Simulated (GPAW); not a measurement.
# N K-edge XANES of wurtzite (AlN)₁₋ₓ(InN)ₓ at x = 0.125, part 2 of 3

Aim: the N K edge in wurtzite (AlN)₁₋ₓ(InN)ₓ at x = 0.125, one member of a composition series.

GPAW 26.7.0; X-ray absorption from dipole matrix elements to empty bands, plane-wave PAW LDA.

So far. Step 3 (Ground state of the crystal): The mesh shows a gap of 3.15 eV. The excited electron is kept all the same, so that all members of the series, with or without a gap, are treated alike.

## (5) Spectrum with XCH, N atom 2

The holes are 5.1 Å apart. In GPAW the data set carries the hole's charge, so charge=0 means a charged cell and charge=-1 a neutral one. The excited electron is kept in the cell, where it fills the lowest empty states and screens the hole. After the field has converged, empty bands are computed with the density fixed and the dipole matrix elements are summed.

The absorber has 1 Al at 1.86 Å, 1 Al at 1.87 Å, 1 Al at 1.89 Å and 1 In at 2.09 Å (distorted tetrahedral).

Input file xas.py:

```python
import numpy as np
from ase import Atoms
from ase.parallel import parprint, paropen
from gpaw import GPAW, PW, FermiDirac, Mixer, MixerDif, setup_paths
from gpaw.test import gen
setup_paths.insert(0, '.')
gen('N', name='fch1s', xcname='LDA', corehole=(1, 0, 1), write_xml=True)
from gpaw.mpi import world
world.barrier()

atoms = Atoms('AlNAlNInNAlNAlNAlNAlNAlN',
    cell=[[6.33225, 0, 0],
     [0, 5.483889, 0],
     [0, 0, 5.072125]],
    scaled_positions=[[0.9929815, 0.9995781, 0.0016424],
     [0.976357, 0.3190144, 0.1282318],
     [0.9931636, 0.3293339, 0.4994505],
     [0.9977376, 0.998799, 0.62435],
     [0.2496828, 0.5000644, 0.0036261],
     [0.2499778, 0.8689883, 0.1271361],
     [0.249886, 0.8423019, 0.5000439],
     [0.2495143, 0.4999332, 0.57862],
     [0.5068164, 0.999499, 0.0020397],
     [0.5228168, 0.3188432, 0.128738],
     [0.5057445, 0.329133, 0.4999143],
     [0.502138, 0.9984605, 0.6247632],
     [0.7494836, 0.4988069, 0.0008483],
     [0.7500541, 0.8257383, 0.1228532],
     [0.749877, 0.8308698, 0.5021817],
     [0.7494075, 0.5010186, 0.6249145]],
    pbc=True)
atoms.calc = calc = GPAW(legacy_gpaw=True, mode=PW(500, force_complex_dtype=True), xc='LDA', setups={1: 'fch1s'},
    kpts={'size': (3, 3, 3), 'gamma': True}, occupations=FermiDirac(0.04),
    charge=-1, mixer=Mixer(0.1, 5, 50), maxiter=150,
    convergence={'density': 0.0001, 'eigenstates': 1e-6}, txt='scf.txt')
energy = atoms.get_potential_energy() + calc.get_reference_energy()
ef = calc.get_fermi_level()
out = dict(energy=energy, fermi=ef, forces=atoms.get_forces().tolist())
parprint(f'all-electron energy {energy:.4f} eV, Fermi level {ef:.4f} eV')
ev = np.array([[calc.get_eigenvalues(k, s) for k in range(len(calc.get_ibz_k_points()))] for s in range(calc.get_number_of_spins())])
out['homo'], out['lumo'], out['counts'] = ev[ev < ef].max(), ev[ev > ef].min(), sorted(set((ev < ef).sum((0, 2)).tolist()))
out['filled'] = (ev[:, 0] < ef).sum(1).tolist()

from ase.units import Ha
from gpaw.xas import dipole_matrix_elements
nb = int(calc.get_number_of_electrons() / 2) + 92
top, nb = nb, nb + 8 + nb // 12
nscf = calc.fixed_density(kpts={'size': (4, 4, 4), 'gamma': True}, nbands=nb,
    convergence={'bands': top, 'eigenstates': 5e-3}, maxiter=60, txt='nscf.txt')
cell = atoms.cell.array
ops = [cell.T @ U.T @ np.linalg.inv(cell.T) for U in nscf.wfs.kd.symmetry.op_scc]
filled = [37]  # bands filled in the ground state, by spin
E = np.arange(-6, 30, 0.1)
fwhm = np.interp(E, [4, 25], [0.9, 3.5])
Y, X, zero, highest = 0, 0, 1e9, 1e9
for spin in range(nscf.get_number_of_spins()):
    wfs = nscf.wfs
    mine = wfs.bd.get_slice()  # this rank's bands
    A = dipole_matrix_elements(wfs.setups[1])
    eps = np.zeros((wfs.kd.nibzkpts, nb))
    d = np.zeros((3, A.shape[1], wfs.kd.nibzkpts, nb), complex)
    for kpt in wfs.kpt_u:
        if kpt.s == spin and 1 in kpt.P_ani:
            eps[kpt.k, mine] = kpt.eps_n * Ha
            d[:, :, kpt.k, mine] = (kpt.weight * wfs.nspins / 2) ** 0.5 * np.inner(A, kpt.P_ani[1])
    world.sum(eps)
    world.sum(d)
    T = np.einsum('amkn,bmkn->abkn', d, d.conj()).real
    T = sum(np.einsum('ai,ijkn,bj->abkn', R, T, R) for R in ops) / len(ops)
    empty = np.ones_like(eps, bool) & (np.arange(nb) >= filled[spin])
    zero, highest = min(zero, eps[empty].min()), min(highest, eps[:, top - 1].min())
    lines = [(eps, T, empty)] if spin == 0 else lines + [(eps, T, empty)]
for eps, T, empty in lines:
    f = np.einsum('aakn->akn', T).reshape(3, -1)
    x = eps.ravel() - zero
    w = np.interp(x, E, fwhm) / 2.35482
    g = np.exp(-0.5 * ((E[:, None] - x) / w) ** 2) / (w * (2 * np.pi) ** 0.5)
    Y = Y + (f * empty.ravel()) @ g.T
    X = X + (f * ~empty.ravel()) @ g.T
out.update(E=E.round(2).tolist(), xas=Y.tolist(), xes=X.tolist(), zero=zero, valid=highest - zero, nk=len(eps), nb=nb)
for i in range(0, len(E), 10):
    parprint(f'{E[i]:7.2f}', *(f'{v:10.3e}' for v in Y[:, i]))
import json
with paropen('out.json', 'w') as f:
    json.dump(out, f)
```

Started as:

```console
OMP_NUM_THREADS=1 mpirun -n 4 gpaw python xas.py
```

Numbers of over 12 decimals in the logs are rounded to 6 here.

Log:

```text
Input parameters:
  charge: -1
  convergence: {density: 0.0001,
                eigenstates: 1e-06}
  kpts: {gamma: True,
         size: (3, 3, 3)}
  maxiter: 150
  mixer: {backend: pulay,
          beta: 0.1,
          method: separate,
          nmaxold: 5,
          weight: 50}
  mode: {ecut: 500.0,
         force_complex_dtype: True,
         name: pw}
  occupations: {fixmagmom: False,
                name: fermi-dirac,
                width: 0.04}
  setups: {1: fch1s}

Initialize ...

[... PAW data sets ...]

Reference energy: -217233.494874  # eV

Spin-paired calculation

[... convergence settings ...]
Symmetries present (total): 1
  [... symmetry matrices ...]

27 k-points: 3 x 3 x 3 Monkhorst-Pack grid
14 k-points in the irreducible part of the Brillouin zone
       k-points in crystal coordinates                weights
   0:     0.00000000    0.00000000    0.00000000          1/27
   1:     0.00000000    0.00000000    0.33333333          2/27
   2:     0.00000000    0.33333333   -0.33333333          2/27
   3:     0.00000000    0.33333333    0.00000000          2/27
   4:     0.00000000    0.33333333    0.33333333          2/27
   5:     0.33333333   -0.33333333   -0.33333333          2/27
   6:     0.33333333   -0.33333333    0.00000000          2/27
   7:     0.33333333   -0.33333333    0.33333333          2/27
   8:     0.33333333    0.00000000   -0.33333333          2/27
   9:     0.33333333    0.00000000    0.00000000          2/27
          ...
  13:     0.33333333    0.33333333    0.33333333          2/27

Wave functions: Plane wave expansion
  Cutoff energy: 500.000 eV
  Number of coefficients (min, max): 4439, 4479
  Pulay-stress correction: 0.000000 eV/Ang^3 (de/decut=0.000000)
  Using FFTW library
  Wavefunction extrapolation:
    Improved wavefunction reuse through dual PAW basis

Occupation numbers: Fermi-Dirac:
  width: 0.0400  # eV

Eigensolver
   Davidson(niter=2)

Densities:
  Coarse grid: 35*30*27 grid
  Fine grid: 70*60*54 grid
  Total Charge: 0.000000

Density mixing:
  Method: separate
  Backend: pulay
  Linear mixing parameter: 0.1
  old densities: 5
  Width of damping distribution: 1.1
  Damping of long wavelength oscillations: 50

[... Hamiltonian set-up ...]
Number of atoms: 16
Number of atomic orbitals: 69
Number of bands in calculation: 49
Number of valence electrons: 75
Bands to converge: occupied

... initialized

Initializing position-dependent things.

Density initialized from atomic densities
Creating initial wave functions:
  49 bands from LCAO basis set

Positions:
   0 Al     6.287807    5.481575    0.008330    ( 0.0000,  0.0000,  0.0000)
   1 N      6.182537    1.749440    0.650408    ( 0.0000,  0.0000,  0.0000)
   2 Al     6.288960    1.806031    2.533275    ( 0.0000,  0.0000,  0.0000)
   3 N      6.317924    5.477303    3.166781    ( 0.0000,  0.0000,  0.0000)
   4 In     1.581054    2.742298    0.018392    ( 0.0000,  0.0000,  0.0000)
   5 N      1.582922    4.765435    0.644850    ( 0.0000,  0.0000,  0.0000)
   6 Al     1.582341    4.619090    2.536285    ( 0.0000,  0.0000,  0.0000)
[...]
13 N      4.749530    4.528257    0.623127    ( 0.0000,  0.0000,  0.0000)
  14 Al     4.748409    4.556398    2.547128    ( 0.0000,  0.0000,  0.0000)
  15 N      4.745436    2.747530    3.169644    ( 0.0000,  0.0000,  0.0000)

Unit cell:
           periodic     x           y           z      points  spacing
  1. axis:    yes    6.332250    0.000000    0.000000    35     0.1809
  2. axis:    yes    0.000000    5.483889    0.000000    30     0.1828
  3. axis:    yes    0.000000    0.000000    5.072125    27     0.1879

  Lengths:   6.332250   5.483889   5.072125
  Angles:   90.000000  90.000000  90.000000

Effective grid spacing dv^(1/3) = 0.1838

iter:   1  -155.156736
iter:   2  -146.698473   -1.06  -0.67
iter:   3  -136.739571   -0.40  -0.76
iter:   4  -136.582084   -1.88  -1.13
iter:   5  -136.420017   -2.20  -1.24
iter:   6  -136.375003   -1.84  -1.84
iter:   7  -136.297662   -2.76  -1.90
iter:   8  -136.294779   -3.44  -2.31
iter:   9  -136.295155c  -3.79  -2.60
iter:  10  -136.292819c  -4.01  -2.55
iter:  11  -136.292839c  -4.60  -3.07
iter:  12  -136.292645c  -5.16  -3.18
iter:  13  -136.292634c  -6.38c -3.46
iter:  14  -136.292618c  -6.03c -3.58
iter:  15  -136.292617c  -6.68c -4.12c

Converged after 15 iterations.

Dipole moment: (11.579525, 6.187233, -6.370209) |e|*Ang

Energy contributions relative to reference atoms: (reference = -217233.494874)

Kinetic:       +133.855454
Potential:     -115.189026
External:        +0.000000
XC:            -154.301631
Entropy (-ST):   -0.016190
Local:           -0.649319
SIC:             +0.000000
--------------------------
Free energy:   -136.300712
Extrapolated:  -136.292617

Showing only first 2 kpts
 Kpt  Band  Eigenvalues  Occupancy
  0    35      5.70831    2.00000
  0    36      5.85104    2.00000
  0    37      8.82524    2.00000
  0    38     11.22742    0.00000

  1    35      5.51117    2.00000
  1    36      5.70038    2.00000
  1    37      9.95530    1.99992
[...]
Fermi level: 10.36227

No gap
No difference between direct/indirect transitions

Forces in eV/Ang:
  0 Al    0.44113   -1.00151   -0.28939
  1 N    -1.91730   -1.26050    1.08884
  2 Al    0.37443    0.16259    0.92356
  3 N    -0.21872    0.44204   -0.13658
  4 In    0.89745    0.69599   -0.50711
  5 N    -0.22277    1.12797    0.34586
  6 Al    0.24193   -0.15124   -0.05567
[...]
13 N     0.31960   -0.00419    0.11382
 14 Al   -0.26749    0.10951    0.15555
 15 N     0.29492   -0.21844   -0.10368
Scalar-relativistic atomic LDA calculation for N (Nitrogen, Z=7)
Core hole in 1s state (1s occupation: 1.0)
300 radial gridpoints.
|------------------------------------------------|
|------------------------------------------------|
[... the atom generator's iteration count ...]

Energy contributions:
-------------------------
Kinetic:      +38.530757
XC:            -4.452581
Potential:    -72.816894
-------------------------
Total:        -38.738717

state      eigenvalue         ekin         rmax
-----------------------------------------------
1s^1.0 :   -16.643762    23.347388        0.145
2s^2.0 :    -1.332146     3.154276        0.915
2p^3.0 :    -0.925852     2.958273        0.782
-----------------------------------------------
(units: Bohr and Hartree)

Generating PAW setup
Kinetic energy of the core from tauc = 23.362075
Cutoffs:
rc(s)=1.140
rc(p)=1.000
rc(d)=1.090
rc(vbar)=1.120
rc(comp)=1.090
rc(nct)=1.140

Kinetic energy of the core states: 23.347388
Charge: 1.0
Core electrons: 1.0
Valence electrons: 5.0
Pseudo-core charge: 0.003881
Shape function alpha=8.417
Pseudo-electron charge 4.904142
state    eigenvalue         norm
--------------------------------
2s(2) :    -1.332146     1.098259
*s    :    -0.332146
2p(3) :    -0.925852     0.901248
*p    :     0.074148
*d    :     0.000000
--------------------------------

Diagonalizing with gridspacing h=0.050

state   all-electron     PAW
-------------------------------
2s:      -1.332146    -1.333594
2p:      -0.925852    -0.929974
*d:                   -0.063788
*f:                   -0.013854
-------------------------------
all-electron energy -217369.7875 eV, Fermi level 10.3623 eV
[...]
27.00  8.117e-05  1.080e-04  8.397e-05
  28.00  8.455e-05  1.073e-04  7.529e-05
  29.00  8.922e-05  1.001e-04  6.960e-05
```

Run time: 2 min. Hardware: 4 MPI ranks of Intel Xeon Platinum 8259CL at 2.50GHz (Skylake/Cascade Lake), shared host; peak memory 0.47 GiB.

The N K spectrum, N atom 2, excited-electron core hole (neutral cell) (energy from the bottom of the conduction band, which holds the excited electron; intensity scaled to a mean of 1 over the first 20 eV):

```tsv
E (eV)	isotropic	ε ∥ x	ε ∥ y	ε ∥ z
-2.00	0.00	0.00	0.00	0.00
-1.25	0.00	0.00	0.00	0.00
-0.50	0.00	0.00	0.00	0.00
0.25	0.05	0.10	0.04	0.02
1.00	0.42	0.74	0.31	0.21
1.75	0.92	1.19	0.76	0.82
2.50	1.44	1.38	1.30	1.62
3.25	1.53	1.72	1.38	1.50
4.00	1.36	1.54	1.32	1.22
4.75	1.43	1.55	1.58	1.16
5.50	1.70	1.37	1.94	1.78
6.25	1.81	1.38	2.11	1.96
7.00	1.71	1.19	1.85	2.08
7.75	1.97	1.48	2.02	2.40
8.50	1.69	1.82	1.54	1.71
9.25	1.21	1.68	1.06	0.91
10.00	0.93	1.31	0.92	0.54
10.75	0.82	1.07	0.86	0.53
11.50	0.76	0.90	0.73	0.66
12.25	0.66	0.69	0.58	0.71
13.00	0.53	0.53	0.45	0.62
13.75	0.47	0.45	0.42	0.54
14.50	0.48	0.45	0.47	0.52
15.25	0.50	0.45	0.52	0.53
16.00	0.52	0.43	0.54	0.58
16.75	0.57	0.44	0.57	0.70
17.50	0.67	0.50	0.65	0.85
18.25	0.78	0.62	0.77	0.96
19.00	0.88	0.73	0.89	1.01
19.75	0.95	0.80	1.02	1.02
20.50	1.01	0.86	1.14	1.04
21.25	1.07	0.90	1.21	1.09
22.00	1.09	0.92	1.21	1.16
22.75	1.08	0.92	1.12	1.20
23.50	1.03	0.88	1.01	1.19
24.25	0.95	0.82	0.92	1.11
25.00	0.87	0.75	0.87	0.99
```

Main maxima below 24 eV (height): 2.9 eV (1.63), 6.0 eV (1.86), 7.8 eV (1.97) and 22.1 eV (1.09). A K edge sees empty p states on the absorber.

The total-energy difference is 402.69 eV. One term is added: -7.76 eV, since the hole is spin-paired here and a spin-polarised one costs that much less in the free atom (computed apart). The photon energy is then 394.93 eV. The functional leaves an error in such absolute values: in the free atom LDA prices this hole 3.5 eV below PBE (computed apart), and PBE is itself good to a few eV.

## (6) Reference energy of the cell

The absorbing element, whose data set is made anew, changes for the next run, so it gets a reference energy of its own.

Input file scf.py:

```python
import numpy as np
from ase import Atoms
from ase.parallel import parprint, paropen
from gpaw import GPAW, PW, FermiDirac, Mixer, MixerDif, setup_paths
from gpaw.test import gen
setup_paths.insert(0, '.')
gen('Al', name='nch1s', xcname='LDA', corehole=(1, 0, 0), write_xml=True)
from gpaw.mpi import world
world.barrier()

atoms = Atoms('AlNAlNInNAlNAlNAlNAlNAlN',
    cell=[[6.33225, 0, 0],
     [0, 5.483889, 0],
     [0, 0, 5.072125]],
    scaled_positions=[[0.9929815, 0.9995781, 0.0016424],
     [0.976357, 0.3190144, 0.1282318],
     [0.9931636, 0.3293339, 0.4994505],
     [0.9977376, 0.998799, 0.62435],
     [0.2496828, 0.5000644, 0.0036261],
     [0.2499778, 0.8689883, 0.1271361],
     [0.249886, 0.8423019, 0.5000439],
     [0.2495143, 0.4999332, 0.57862],
     [0.5068164, 0.999499, 0.0020397],
     [0.5228168, 0.3188432, 0.128738],
     [0.5057445, 0.329133, 0.4999143],
     [0.502138, 0.9984605, 0.6247632],
     [0.7494836, 0.4988069, 0.0008483],
     [0.7500541, 0.8257383, 0.1228532],
     [0.749877, 0.8308698, 0.5021817],
     [0.7494075, 0.5010186, 0.6249145]],
    pbc=True)
atoms.calc = calc = GPAW(legacy_gpaw=True, mode=PW(500, force_complex_dtype=True), xc='LDA', setups={0: 'nch1s'},
    kpts={'size': (3, 3, 3), 'gamma': True}, occupations=FermiDirac(0.02),
    charge=0, mixer=Mixer(0.1, 5, 50), maxiter=150,
    convergence={'density': 0.0001, 'eigenstates': 1e-6}, txt='scf.txt')
energy = atoms.get_potential_energy() + calc.get_reference_energy()
ef = calc.get_fermi_level()
out = dict(energy=energy, fermi=ef, forces=atoms.get_forces().tolist())
parprint(f'all-electron energy {energy:.4f} eV, Fermi level {ef:.4f} eV')
ev = np.array([[calc.get_eigenvalues(k, s) for k in range(len(calc.get_ibz_k_points()))] for s in range(calc.get_number_of_spins())])
out['homo'], out['lumo'], out['counts'] = ev[ev < ef].max(), ev[ev > ef].min(), sorted(set((ev < ef).sum((0, 2)).tolist()))
out['filled'] = (ev[:, 0] < ef).sum(1).tolist()
import json
with paropen('out.json', 'w') as f:
    json.dump(out, f)
```

Started as:

```console
OMP_NUM_THREADS=1 mpirun -n 4 gpaw python scf.py
```

Log:

```text
Input parameters:
  convergence: {density: 0.0001,
                eigenstates: 1e-06}
  kpts: {gamma: True,
         size: (3, 3, 3)}
  maxiter: 150
  mixer: {backend: pulay,
          beta: 0.1,
          method: separate,
          nmaxold: 5,
          weight: 50}
  mode: {ecut: 500.0,
         force_complex_dtype: True,
         name: pw}
  occupations: {fixmagmom: False,
                name: fermi-dirac,
[...]
3s(2) :    -0.287726     1.053448
*s    :     0.712274
3p(1) :    -0.102289     0.999482
*p    :     0.897711
*d    :     0.000000
--------------------------------

Diagonalizing with gridspacing h=0.050

state   all-electron     PAW
-------------------------------
3s:      -0.287726    -0.287811
3p:      -0.102289    -0.102345
*d:                    0.027274
*f:                    0.064816
-------------------------------
all-electron energy -217772.4741 eV, Fermi level 6.6568 eV
[key lines of the parts left out:]
Converged after 17 iterations.
Dipole moment: (10.334302, 6.327850, -6.265501) |e|*Ang
Free energy:   -122.238945
Fermi level: 6.65684
```

Elapsed: 35 s, on 4 MPI ranks; peak memory 0.28 GiB; 2.3 min of CPU time.

Reference energy: -217772.474 eV with the cores included.

(Part 2 of 3 ends here.)

[Banner, clock and machine lines of the logs are left out without a mark of their own.]

[Logs are printed without paths, hosts, clocks, repeated set-up lines and the standing remarks that a program may print on its own settings, such as how far it seeks lower states.]

[Hosts, paths, dates, database ids (printed as entryN), source tags and the programs' standing remarks are cut or masked in the printed files.]

[Lists of maxima count a maximum above −3 eV only where it reaches 4 % of the highest in the window and stands out from its surroundings by 2 % of it (1.5 % where it reaches 55 %); shoulders and weaker maxima are passed over, and of the rest the first, up to two pre-edge ones and the few strongest are named.]
